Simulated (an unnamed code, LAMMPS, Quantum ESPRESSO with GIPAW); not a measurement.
# 17O and 73Ge NMR of a model of germanate glass

Aim: build a small model, relax it by DFT, and compute the NMR parameters of every atom, sorted by its surroundings. The system is a germanate glass of 30 atoms, Ge8Ba3O19.

Most raw output is cut from this account.

**1. Melt and quench**

A disordered network takes many picoseconds of dynamics to form, which is cheap only with a classical potential.

8 GeO2 and 3 BaO are placed at random in a cube, melted at 4000 K and cooled at 100 K/ps under a pair potential with partial charges, then annealed from 600 K and put through a short minimisation. The parameters are a working set for making starting structures, not a validated force field for this composition.

glass.data

```
glass

30 atoms
3 atom types

0 7.9476 xlo xhi
0 7.9476 ylo yhi
0 7.9476 zlo zhi

Masses

1 72.630 # Ge
2 137.327 # Ba
3 15.999 # O

Atoms # charge

1 1 2.4000 7.4833 0.8041 6.6899
2 1 2.4000 6.1854 7.7477 0.1343
3 1 2.4000 5.8249 2.3659 0.0420
4 1 2.4000 2.5704 7.8664 6.3915
5 1 2.4000 2.0068 1.9773 0.9722
6 1 2.4000 6.7568 5.0417 2.3658
7 1 2.4000 0.0534 1.0380 2.5291
8 1 2.4000 4.6831 4.8544 4.3714
9 2 1.2000 4.2276 6.1888 7.8061
10 2 1.2000 2.6004 5.3806 0.6818
11 2 1.2000 2.6184 3.0365 4.9095
12 3 -1.2000 4.7074 3.4051 1.7646
13 3 -1.2000 2.5558 5.2413 6.1213
14 3 -1.2000 6.0882 6.6993 3.2761
15 3 -1.2000 5.6567 6.2130 6.0041
16 3 -1.2000 3.8341 0.4698 4.9374
17 3 -1.2000 3.8593 7.1138 1.6375
18 3 -1.2000 1.5035 2.8888 7.0502
19 3 -1.2000 7.2657 3.6111 0.5107
20 3 -1.2000 0.5308 4.8687 1.5304
21 3 -1.2000 7.9096 6.5506 1.8705
22 3 -1.2000 7.6609 3.7053 6.1199
23 3 -1.2000 3.7009 1.5009 7.2736
24 3 -1.2000 4.4086 4.2941 7.3424
[... 3 lines left out ...]
28 3 -1.2000 3.2956 5.0535 2.9037
29 3 -1.2000 0.3318 4.0277 3.2440
30 3 -1.2000 0.4191 6.5439 5.8580
```

in.glass

```
units metal
atom_style charge
boundary p p p
read_data glass.data
pair_style hybrid/overlay coul/dsf 0.25 8.0 pedone 5.5
pair_coeff * * coul/dsf
pair_coeff 1 1 pedone 0 1 1 20 # Ge-Ge
pair_coeff 1 2 pedone 0 1 1 20 # Ge-Ba
pair_coeff 1 3 pedone 0.158118 2.29423 2.261313 5 # Ge-O
pair_coeff 2 2 pedone 0 1 1 20 # Ba-Ba
pair_coeff 2 3 pedone 0.065011 1.547596 3.39341 5 # Ba-O
pair_coeff 3 3 pedone 0.042395 1.379316 3.618701 22 # O-O
neigh_modify every 1 delay 0 check yes one 4000
minimize 1e-6 1e-6 300 3000
reset_timestep 0
timestep 0.001
velocity all create 4000 6177 mom yes rot yes
thermo_style custom step temp pe press vol density
thermo 5000
fix 1 all nvt temp 4000 4000 0.1
run 20000
unfix 1
timestep 0.002
thermo 1541
dump 1 all custom 3700 quench.dump id type xs ys zs
dump_modify 1 sort id
fix 2 all nvt temp 4000 300 0.1
run 18500
unfix 2
undump 1
thermo 2500
fix 3 all npt temp 600 300 0.1 iso 1.0 1.0 1.0
run 15000
unfix 3
fix 4 all box/relax iso 0.0
minimize 1e-10 1e-8 2000 20000
write_dump all custom final.dump id type xs ys zs modify sort id
```

Command:

```sh
> lmp -in in.glass -log none -nocite
```

**2. DFT relaxation**

NMR parameters follow bond lengths and angles closely, so the start is relaxed by DFT first. Cell and atoms are free.

This step: DFT, PBE, plane waves, PAW, scalar-relativistic, relaxation; PAW set soft_1 (unnamed code).

input.yaml

```yaml
crystal:
  lattice:
    - [7.7186088386, 0.0, 0.0]
    - [0.0, 7.7186088386, 0.0]
    - [0.0, 0.0, 7.7186088386]
  atoms:
    - { symbol: Ge, position: [0.515449, 0.245304, 0.469505] }
    - { symbol: Ge, position: [0.231956, 0.184051, 0.094284] }
    - { symbol: Ge, position: [0.872591, 0.720912, 0.534668] }
    - { symbol: Ge, position: [0.714958, 0.413283, 0.813195] }
    - { symbol: Ge, position: [0.539979, 0.890096, 0.29651] }
    - { symbol: Ge, position: [0.417293, 0.560623, 0.054267] }
    - { symbol: Ge, position: [0.996837, 0.096716, 0.749404] }
    - { symbol: Ge, position: [0.945284, 0.300988, 0.387832] }
[... 18 atom lines left out ...]
    - { symbol: O, position: [0.712761, 0.912461, 0.158386] }
    - { symbol: O, position: [0.153001, 0.073144, 0.906388] }
    - { symbol: O, position: [0.546271, 0.336851, 0.67781] }
    - { symbol: O, position: [0.831283, 0.571289, 0.712197] }
  symmetry: { detect: false }
kpoints:
  mp_grid: { grid: [2, 2, 2] }
scf:
  occupations: { method: fermi_dirac, width: 0.05 }
hamiltonian:
  xc: pbe
  pseudopotentials: { kind: paw, paw: { folder: soft_1 } }
output:
  forces: true
  stress: true
relax:
  f_tol: 0.04
  max_steps: 100
  escape_saddle: false
  cell: { stress_tol: 0.4, fix: [] }
```

Command:

```sh
> dft run input.yaml --threads 4 --pin off --max-ram 14336MiB --backend cpu --events-out ev --progress --plain --runs-dir out
```

It took 4 min on 4 threads of Arm Neoverse V2, shared host; peak memory 1.9 GiB; 16 min of CPU time.

Relaxation path (22 of 27):

| step | energy less that of the first step (eV) | largest force component (eV/Å) | pressure (GPa) | volume (Å³) |
| --- | --- | --- | --- | --- |
| 1 | 0.0000 | 2.4115 | 7.86 | 459.85 |
| 2 | -2.0204 | 1.6315 | 4.57 | 463.82 |
| 3 | -3.2353 | 0.9707 | -0.18 | 466.82 |
| 5 | -3.9697 | 1.0034 | 0.19 | 460.49 |
| 6 | -4.1189 | 0.6672 | -0.26 | 465.95 |
| 7 | -4.2950 | 0.2837 | 0.02 | 464.11 |
| 8 | -4.4087 | 0.3417 | 0.14 | 463.05 |
| 10 | -4.4820 | 0.4216 | -0.12 | 465.55 |
| 11 | -4.5209 | 0.2813 | -0.05 | 465.73 |
| 12 | -4.5954 | 0.3727 | 0.12 | 467.99 |
| 13 | -4.6427 | 0.2871 | 0.05 | 467.97 |
| 15 | -4.6872 | 0.0886 | -0.07 | 468.81 |
| 16 | -4.6949 | 0.0673 | 0.04 | 468.84 |
| 17 | -4.6987 | 0.1162 | 0.03 | 468.99 |
| 18 | -4.7018 | 0.1504 | 0.05 | 468.67 |
| 20 | -4.7094 | 0.0492 | -0.03 | 468.87 |
| 21 | -4.7095 | 0.0605 | -0.03 | 468.73 |
| 22 | -4.7104 | 0.0160 | -0.01 | 468.73 |
| 23* | -4.8037 | 0.0154 | 0.21 | 468.73 |
| 25 | -4.8090 | 0.0497 | -0.03 | 471.05 |
| 26 | -4.8109 | 0.0204 | -0.01 | 470.55 |
| 27* | -4.8148 | 0.0205 | -0.01 | 470.55 |

Relaxation steps marked * repeat the geometry before them on a plane-wave basis chosen anew for their cell, so energy and pressure can jump there. Other such steps can lie between the rows shown. Relaxation steps 14, 21, 24 were tried and not accepted.

| cell as run | before | after | change |
| --- | --- | --- | --- |
| a (Å) | 7.719 | 7.901 | +2.4 % |
| b (Å) | 7.719 | 8.082 | +4.7 % |
| c (Å) | 7.719 | 7.421 | -3.8 % |
| α (°) | 90.00 | 92.36 | +2.6 % |
| β (°) | 90.00 | 94.22 | +4.7 % |
| γ (°) | 90.00 | 94.64 | +5.2 % |
| volume (Å³/atom) | 15.33 | 15.68 | +2.3 % |

The atoms that moved most (Å, as changes of fractional coordinates times the final cell):

| atom | dx | dy | dz | length |
| --- | --- | --- | --- | --- |
| O17 | 0.588 | -0.256 | -0.609 | 0.885 |
| O25 | -0.066 | 0.000 | -0.866 | 0.868 |
| Ba10 | -0.483 | -0.701 | 0.134 | 0.862 |
| Ge1 | 0.063 | -0.287 | -0.632 | 0.697 |
| Ge3 | -0.032 | 0.326 | 0.592 | 0.677 |
| Ge5 | 0.299 | -0.442 | 0.264 | 0.595 |
| O13 | -0.223 | 0.243 | 0.454 | 0.561 |
| O30 | 0.402 | 0.117 | 0.358 | 0.550 |

Final coordinates:

```cif
data_structure
_symmetry_space_group_name_H-M 'P 1'
_symmetry_Int_Tables_number 1
_cell_length_a 7.9008
_cell_length_b 8.0824
_cell_length_c 7.4215
_cell_angle_alpha 92.358
_cell_angle_beta 94.222
_cell_angle_gamma 94.637
_cell_volume 470.55
loop_
_atom_site_label
_atom_site_type_symbol
_atom_site_fract_x
_atom_site_fract_y
_atom_site_fract_z
_atom_site_occupancy
Ge1 Ge 0.51881 0.20812 0.38358 1
Ge2 Ge 0.24267 0.23038 0.11802 1
Ge3 Ge 0.87314 0.76294 0.61548 1
Ge4 Ge 0.71972 0.42587 0.79616 1
Ge5 Ge 0.57695 0.83763 0.33239 1
Ge6 Ge 0.42385 0.58802 0.02817 1
Ge7 Ge 0.98122 0.14165 0.77067 1
Ge8 Ge 0.93672 0.28819 0.33788 1
Ba9 Ba 0.00791 0.77182 0.14384 1
Ba10 Ba 0.25048 0.54881 0.57287 1
Ba11 Ba 0.53496 0.00962 0.85979 1
O12 O 0.37031 0.72495 0.86450 1
O13 O 0.85749 0.94257 0.76815 1
O14 O 0.83593 0.26166 0.88631 1
O15 O 0.04965 0.80367 0.49925 1
O16 O 0.01348 0.24634 0.56984 1
O17 O 0.00366 0.49213 0.31047 1
O18 O 0.41535 0.10026 0.15432 1
O19 O 0.66355 0.71626 0.51141 1
O20 O 0.25720 0.42367 0.99917 1
O21 O 0.62244 0.49955 0.99212 1
O22 O 0.39904 0.69117 0.24831 1
O23 O 0.51453 0.00364 0.48036 1
O24 O 0.34559 0.33430 0.34527 1
O25 O 0.71729 0.24240 0.29090 1
O26 O 0.04435 0.14707 0.20247 1
O27 O 0.70545 0.86978 0.15823 1
O28 O 0.17692 0.11255 0.88745 1
O29 O 0.56535 0.33173 0.63036 1
O30 O 0.88477 0.58900 0.76289 1
```

**3. Field gradients**

Quadrupolar couplings follow from the ground-state density, with its shape near the nuclei restored by PAW, so they come from a single point.

This step: DFT, PBE, plane waves, PAW, scalar-relativistic, field gradients; PAW set soft_1, on the relaxed atoms.

input.yaml

```yaml
crystal:
  lattice:
    - [7.88884474, -0.32637633, -0.28562623]
    - [-0.32637633, 8.07409508, -0.16534272]
    - [-0.28562623, -0.16534272, 7.41411123]
  atoms:
    - { symbol: Ge, position: [0.51881401, 0.20812442, 0.38358361] }
    - { symbol: Ge, position: [0.24266759, 0.23038215, 0.11802476] }
[... 22 atom lines left out ...]
    - { symbol: O, position: [0.717291, 0.2423998, 0.29089776] }
    - { symbol: O, position: [0.04435209, 0.14707412, 0.2024735] }
    - { symbol: O, position: [0.70544989, 0.86978212, 0.15822939] }
    - { symbol: O, position: [0.17692405, 0.11255213, 0.88744737] }
    - { symbol: O, position: [0.56534506, 0.33172727, 0.63036039] }
    - { symbol: O, position: [0.88476718, 0.58900418, 0.76288919] }
  symmetry: { detect: false }
kpoints:
  mp_grid: { grid: [2, 2, 2] }
scf:
  occupations: { method: fixed }
hamiltonian:
  xc: pbe
  pseudopotentials: { kind: paw, frozen_core: stored, paw: { folder: soft_1 } }
output:
  forces: true
  stress: true
  efg: { quadrupole_moments_barn: { Ge: -0.196, Ba: 0.236, O: -0.02558 } }
  write_density: true
  write_potential: true
  elf: true
  volumetric_format: npy
```

Run time: 17 s. Hardware: 4 threads; peak memory 1.9 GiB; 66 s of CPU time.

The largest coupling is 114.5 MHz, on Ba10 (Ba[9]).

Electrostatic potential energy in the bc plane at fractional x = 0.004, with atoms of Ge and Ba and O within 0.2 Å of it. With pseudopotentials it is smooth inside the atoms' cores, unlike the true potential.

Ten even steps from '_' (-38 eV) to '@' (12 eV), each cell a mean:
```
@@@@@@@@@@@@@@@@@@@@@@@@@@@@@@%%%%%%%%%%%%@@@@
@@%%%%####%%@@@@@@@@@@@@@@@@@@@@@@@@@@@@@@@@@@
%%##++====**%%@@@@@@@@@@@@@@@@@@@@@@@@@@@@@@@@
%%++========##@@@@@@@@@@@@@@@@@@@@@@@@@@@@@@@@
##====++====##%%@@@@@@@@@@@@@@@@@@@@@@@@@@@@@@
##++========##@@@@@@@@@@@@@@@@@@%%%%%%%%@@@@@@
%%**++====**##@@@@@@@@@@@@@@@@@@%%%%##%%@@@@@@
@@%%####++::::**@@@@@@@@@@@@@@%%%%####%%@@@@@@
@@@@@@%%--____==@@@@@@@@@@@@@@@@%%##**##@@@@@@
@@@@@@@@==__..==@@@@@@@@@@@@@@@@%%==..--%%@@@@
@@@@@@@@##====##%%@@@@@@@@@@@@@@%%--..::##@@@@
@@@@@@@@%%##++++##%%@@@@@@@@@@@@@@**==++@@@@@@
@@@@@@@@%%++====++##**++**@@@@@@@@@@%%@@@@@@@@
@@@@@@@@##========**::__::##@@@@@@%%%%@@@@@@@@
@@@@@@####++====++++..__..**@@%%####**##%%@@@@
@@@@++::--**++**##%%==::==%%%%##==::..==**%%@@
@@%%--....**%%%%@@@@@@@@@@@@%%++________==##@@
@@@@++::==%%@@@@@@@@@@@@@@@@##--________--##@@
@@@@@@%%%%@@@@@@@@@@@@@@@@@@##--________--##@@
@@@@@@@@@@@@@@@@@@@@@@@@@@@@%%++::____::**%%@@
@@@@@@@@@@@@@@@@@@@@@@@@@@@@%%##**==++**%%%%@@
```
Columns run along b (8.1 Å; values clipped at the 3rd and 97th percentile), rows up along c (7.4 Å). Atoms in or near the plane, at fractional coordinates: Ge at (0.14, 0.77), Ba at (0.77, 0.14), O at (0.25, 0.57), O at (0.49, 0.31).

ELF in the bc plane at fractional x = 0.004, with atoms of Ge and Ba and O within 0.2 Å of it. It is the smooth field of the valence electrons, not physical close to the nuclei.

Values, 11 rows by 16 columns, each cell a mean:
```
0.07 0.14 0.15 0.11 0.13 0.11 0.03 0.01 0.03 0.08 0.08 0.21 0.33 0.23 0.05 0.03
0.17 0.24 0.21 0.24 0.22 0.13 0.03 0.04 0.32 0.58 0.45 0.14 0.03 0.06 0.18 0.18
0.26 0.19 0.16 0.20 0.23 0.10 0.02 0.10 0.52 0.71 0.51 0.18 0.10 0.12 0.24 0.30
0.17 0.25 0.36 0.57 0.66 0.57 0.19 0.03 0.19 0.29 0.18 0.19 0.29 0.26 0.13 0.11
0.04 0.26 0.70 0.65 0.60 0.78 0.32 0.02 0.02 0.03 0.15 0.48 0.66 0.67 0.48 0.14
0.02 0.15 0.54 0.72 0.67 0.45 0.15 0.21 0.25 0.09 0.18 0.67 0.72 0.75 0.73 0.32
0.02 0.06 0.15 0.26 0.25 0.25 0.45 0.71 0.78 0.55 0.11 0.36 0.62 0.63 0.45 0.13
0.23 0.56 0.62 0.50 0.26 0.29 0.63 0.59 0.64 0.70 0.16 0.30 0.44 0.39 0.18 0.03
0.49 0.83 0.72 0.75 0.41 0.22 0.49 0.75 0.76 0.36 0.44 0.75 0.50 0.74 0.72 0.13
0.34 0.78 0.82 0.69 0.29 0.06 0.10 0.26 0.20 0.16 0.75 0.56 0.09 0.52 0.81 0.20
0.05 0.17 0.22 0.13 0.04 0.02 0.01 0.01 0.01 0.10 0.58 0.83 0.80 0.84 0.57 0.08
```
Columns run along b (8.1 Å), rows up along c (7.4 Å). Atoms in or near the plane, at fractional coordinates: Ge at (0.14, 0.77), Ba at (0.77, 0.14), O at (0.25, 0.57), O at (0.49, 0.31).

**4. The SCF step for GIPAW**

The magnetic response is built on the occupied wave functions of its own program, converged tightly since errors pass straight into the currents. One k-point at (¼, ¼, ¼) stands for the zone, which converges faster than Γ at the same cost.

A patched development version of Quantum ESPRESSO. The PAW files were made with ld1.x from the pslibrary 1.0.0 recipes, with GIPAW reconstruction switched on.

scf.in

```
&control
  calculation = 'scf'
  prefix = 'x'
  outdir = './tmp/'
  pseudo_dir = './'
/
&system
  ibrav = 0
  nat = 30
  ntyp = 3
  ecutwfc = 50
  ecutrho = 330
  nbnd = 128
  nosym = .true.
/
&electrons
  conv_thr = 1.0d-09
  mixing_beta = 0.7
  electron_maxstep = 100
/
ATOMIC_SPECIES
  Ge 72.630 Ge.pbe-dn-kjpaw_psl.1.0.0-gipaw.UPF
  Ba 137.327 Ba.pbe-spn-kjpaw_psl.1.0.0-gipaw.UPF
  O 15.999 O.pbe-n-kjpaw_psl.1.0.0-gipaw.UPF
CELL_PARAMETERS angstrom
  7.88884474 -0.32637633 -0.28562623
  -0.32637633 8.07409508 -0.16534272
  -0.28562623 -0.16534272 7.41411123
ATOMIC_POSITIONS crystal
  Ge 0.51881401 0.20812442 0.38358361
  Ge 0.24266759 0.23038215 0.11802476
  Ge 0.87313931 0.76293848 0.61548055
  Ge 0.71972052 0.42587436 0.79615644
  Ge 0.57695008 0.83763193 0.33239296
  Ge 0.42385487 0.58802005 0.02817184
  Ge 0.98121528 0.14164890 0.77066568
  Ge 0.93672344 0.28818617 0.33788071
[... 18 atom lines left out ...]
  O 0.70544989 0.86978212 0.15822939
  O 0.17692405 0.11255213 0.88744737
  O 0.56534506 0.33172727 0.63036039
  O 0.88476718 0.58900418 0.76288919
K_POINTS crystal
  1
  0.25 0.25 0.25 1
```

Command:

```sh
> mpirun -np 4 pw.x -in scf.in > scf.out
```

**5. GIPAW: job nmr**

Linear response to a magnetic field of long wavelength gives the induced current, and from it the shielding tensor of every atom at once.

nmr.in

```
&inputgipaw
  job = 'nmr'
  prefix = 'x'
  tmp_dir = './tmp/'
  restart_mode = 'from_scratch'
  verbosity = 'low'
  q_gipaw = 0.01
  spline_ps = .true.
  conv_threshold = 1.0d-12
  use_nmr_macroscopic_shape = .false.
  pawproj(1) = .true.
  pawproj(2) = .true.
  pawproj(3) = .true.
/
```

Command:

```sh
> mpirun -np 4 gipaw.x -in nmr.in > nmr.out
```

This build of gipaw.x prints that it isn't audited and that its numbers are no references by themselves.

The f-sum rule, a check on cutoff and mesh, is missed by at most 0.32 electrons on its diagonal, or 0.01 an atom. Its off-diagonal terms don't vanish on a single k-point.

A miss over 0.008 electrons an atom is taken as too large, so these shieldings are not used. Thin k sampling, cutoff and PAW data all enter the sum rule, and none was varied here.

**6. Sites, surroundings and quadrupolar couplings**

The field gradients don't hang on that run, so they can still be read by class. Neighbours count within bond cut-offs, each next neighbour once. C_Q is for 17O, 73Ge and 137Ba.

| atom | surroundings | further | mean bond (Å) | bridge angle (°) | C_Q (MHz) | η_Q |
| --- | --- | --- | --- | --- | --- | --- |
| Ge1 | Ge[5] | next 4 Ge (a shared edge) | 1.878 | 121 | 46.2 | 0.87 |
| Ge2 | Ge[5] | next 4 Ge (a shared edge) | 1.866 | 112 | -20.3 | 0.55 |
| Ge3 | Ge[4] | next 3 Ge | 1.783 | 126 | 50.4 | 0.11 |
| Ge4 | Ge[4] | next 4 Ge | 1.795 | 134 | 21.0 | 0.67 |
| Ge5 | Ge[4] | next 3 Ge | 1.792 | 117 | 41.7 | 0.47 |
| Ge6 | Ge[4] | next 3 Ge | 1.790 | 125 | 29.5 | 0.42 |
| Ge7 | Ge[4] | next 4 Ge | 1.784 | 131 | 31.7 | 0.84 |
| Ge8 | Ge[4] | next 3 Ge | 1.774 | 137 | -41.8 | 0.81 |
| Ba9 | Ba[7] | - | 2.951 | - | -41.1 | 0.85 |
| Ba10 | Ba[9] | - | 2.933 | - | -114.5 | 0.87 |
| Ba11 | Ba[8] | - | 2.838 | - | -66.1 | 0.52 |
| O12 | non-bridging Ge-O | near 2 Ba | 1.729 | - | -6.44 | 0.11 |
| O13 | bridging Ge-O-Ge | near 2 Ba | 1.817 | 127 | -6.91 | 0.58 |
| O14 | bridging Ge-O-Ge | near 1 Ba | 1.800 | 127 | -7.68 | 0.51 |
| O15 | non-bridging Ge-O | near 2 Ba | 1.710 | - | -7.59 | 0.28 |
| O16 | bridging Ge-O-Ge | near 1 Ba | 1.802 | 149 | -8.58 | 0.43 |
| O17 | non-bridging Ge-O | near 2 Ba | 1.715 | - | -7.02 | 0.05 |
| O18 | bridging Ge-O-Ge | near 1 Ba | 1.885 | 98 | -5.32 | 0.67 |
| O19 | bridging Ge-O-Ge | - | 1.795 | 122 | -6.50 | 0.95 |
| O20 | bridging Ge-O-Ge | near 1 Ba | 1.806 | 127 | -7.20 | 0.71 |
| O21 | bridging Ge-O-Ge | - | 1.803 | 134 | -8.82 | 0.45 |
| O22 | bridging Ge-O-Ge | near 2 Ba | 1.826 | 115 | -6.64 | 0.99 |
| O23 | bridging Ge-O-Ge | near 1 Ba | 1.824 | 115 | -7.00 | 0.84 |
| O24 | bridging Ge-O-Ge | near 1 Ba | 1.865 | 100 | -6.42 | 0.54 |
| O25 | bridging Ge-O-Ge | - | 1.757 | 146 | -8.97 | 0.34 |
| O26 | bridging Ge-O-Ge | near 1 Ba | 1.807 | 116 | 6.95 | 0.91 |
| O27 | non-bridging Ge-O | near 2 Ba | 1.717 | - | -7.17 | 0.19 |
| O28 | bridging Ge-O-Ge | near 1 Ba | 1.846 | 120 | -7.20 | 0.78 |
| O29 | bridging Ge-O-Ge | near 2 Ba | 1.907 | 147 | -8.68 | 0.26 |
| O30 | bridging Ge-O-Ge | near 2 Ba | 1.818 | 128 | -7.50 | 0.60 |

**7. Summary of results**

| Property | Result |
| --- | --- |
| non-bridging anions per network cation | 0.50 |
| 17O, non-bridging Ge-O | 4 atoms, mean P_Q 7.09 MHz |
| 17O, bridging Ge-O-Ge | 15 atoms, mean P_Q 7.86 MHz |
| 73Ge, Ge with 4 neighbours | 6 atoms, mean P_Q 38.01 MHz |
| 73Ge, Ge with 5 neighbours | 2 atoms, mean P_Q 36.49 MHz |
| 137Ba, Ba with 8 neighbours | 1 atom, mean P_Q 69.07 MHz |
| 137Ba, Ba with 9 neighbours | 1 atom, mean P_Q 128.14 MHz |
| 137Ba, Ba with 7 neighbours | 1 atom, mean P_Q 45.78 MHz |

The shieldings were not obtained, since the f-sum rule is missed by 0.32 electrons; the structure and its quadrupolar couplings stand. Non-bridging oxygens have smaller couplings than bridging ones (mean P_Q 7.1 against 7.9 MHz). The cell grew by 2.3 % in volume. A cell this small, quenched at 100 K/ps, samples local units but gives no reliable shares of them. Strain and the lack of motion tend to raise the couplings of tetrahedral and modifier sites above measured ones. In tests on four oxide crystals this set-up gave field gradients 4 to 9 % above those of a second PAW code at oxygen, and 6 % below at Al in corundum.

[Logs are printed without paths, hosts, clocks, repeated set-up lines and the standing remarks that a program may print on its own settings, such as how far it seeks lower states.]

[Hosts, paths, dates, database ids (printed as entryN), source tags and the programs' standing remarks are cut or masked in the printed files.]

[Where a shifted k mesh is named, it is that of the shielding runs; field gradients and relaxations by the unnamed code can have run on the unshifted mesh.]

[This study's Quantum ESPRESSO runs used a patched development version (8.0dev).]
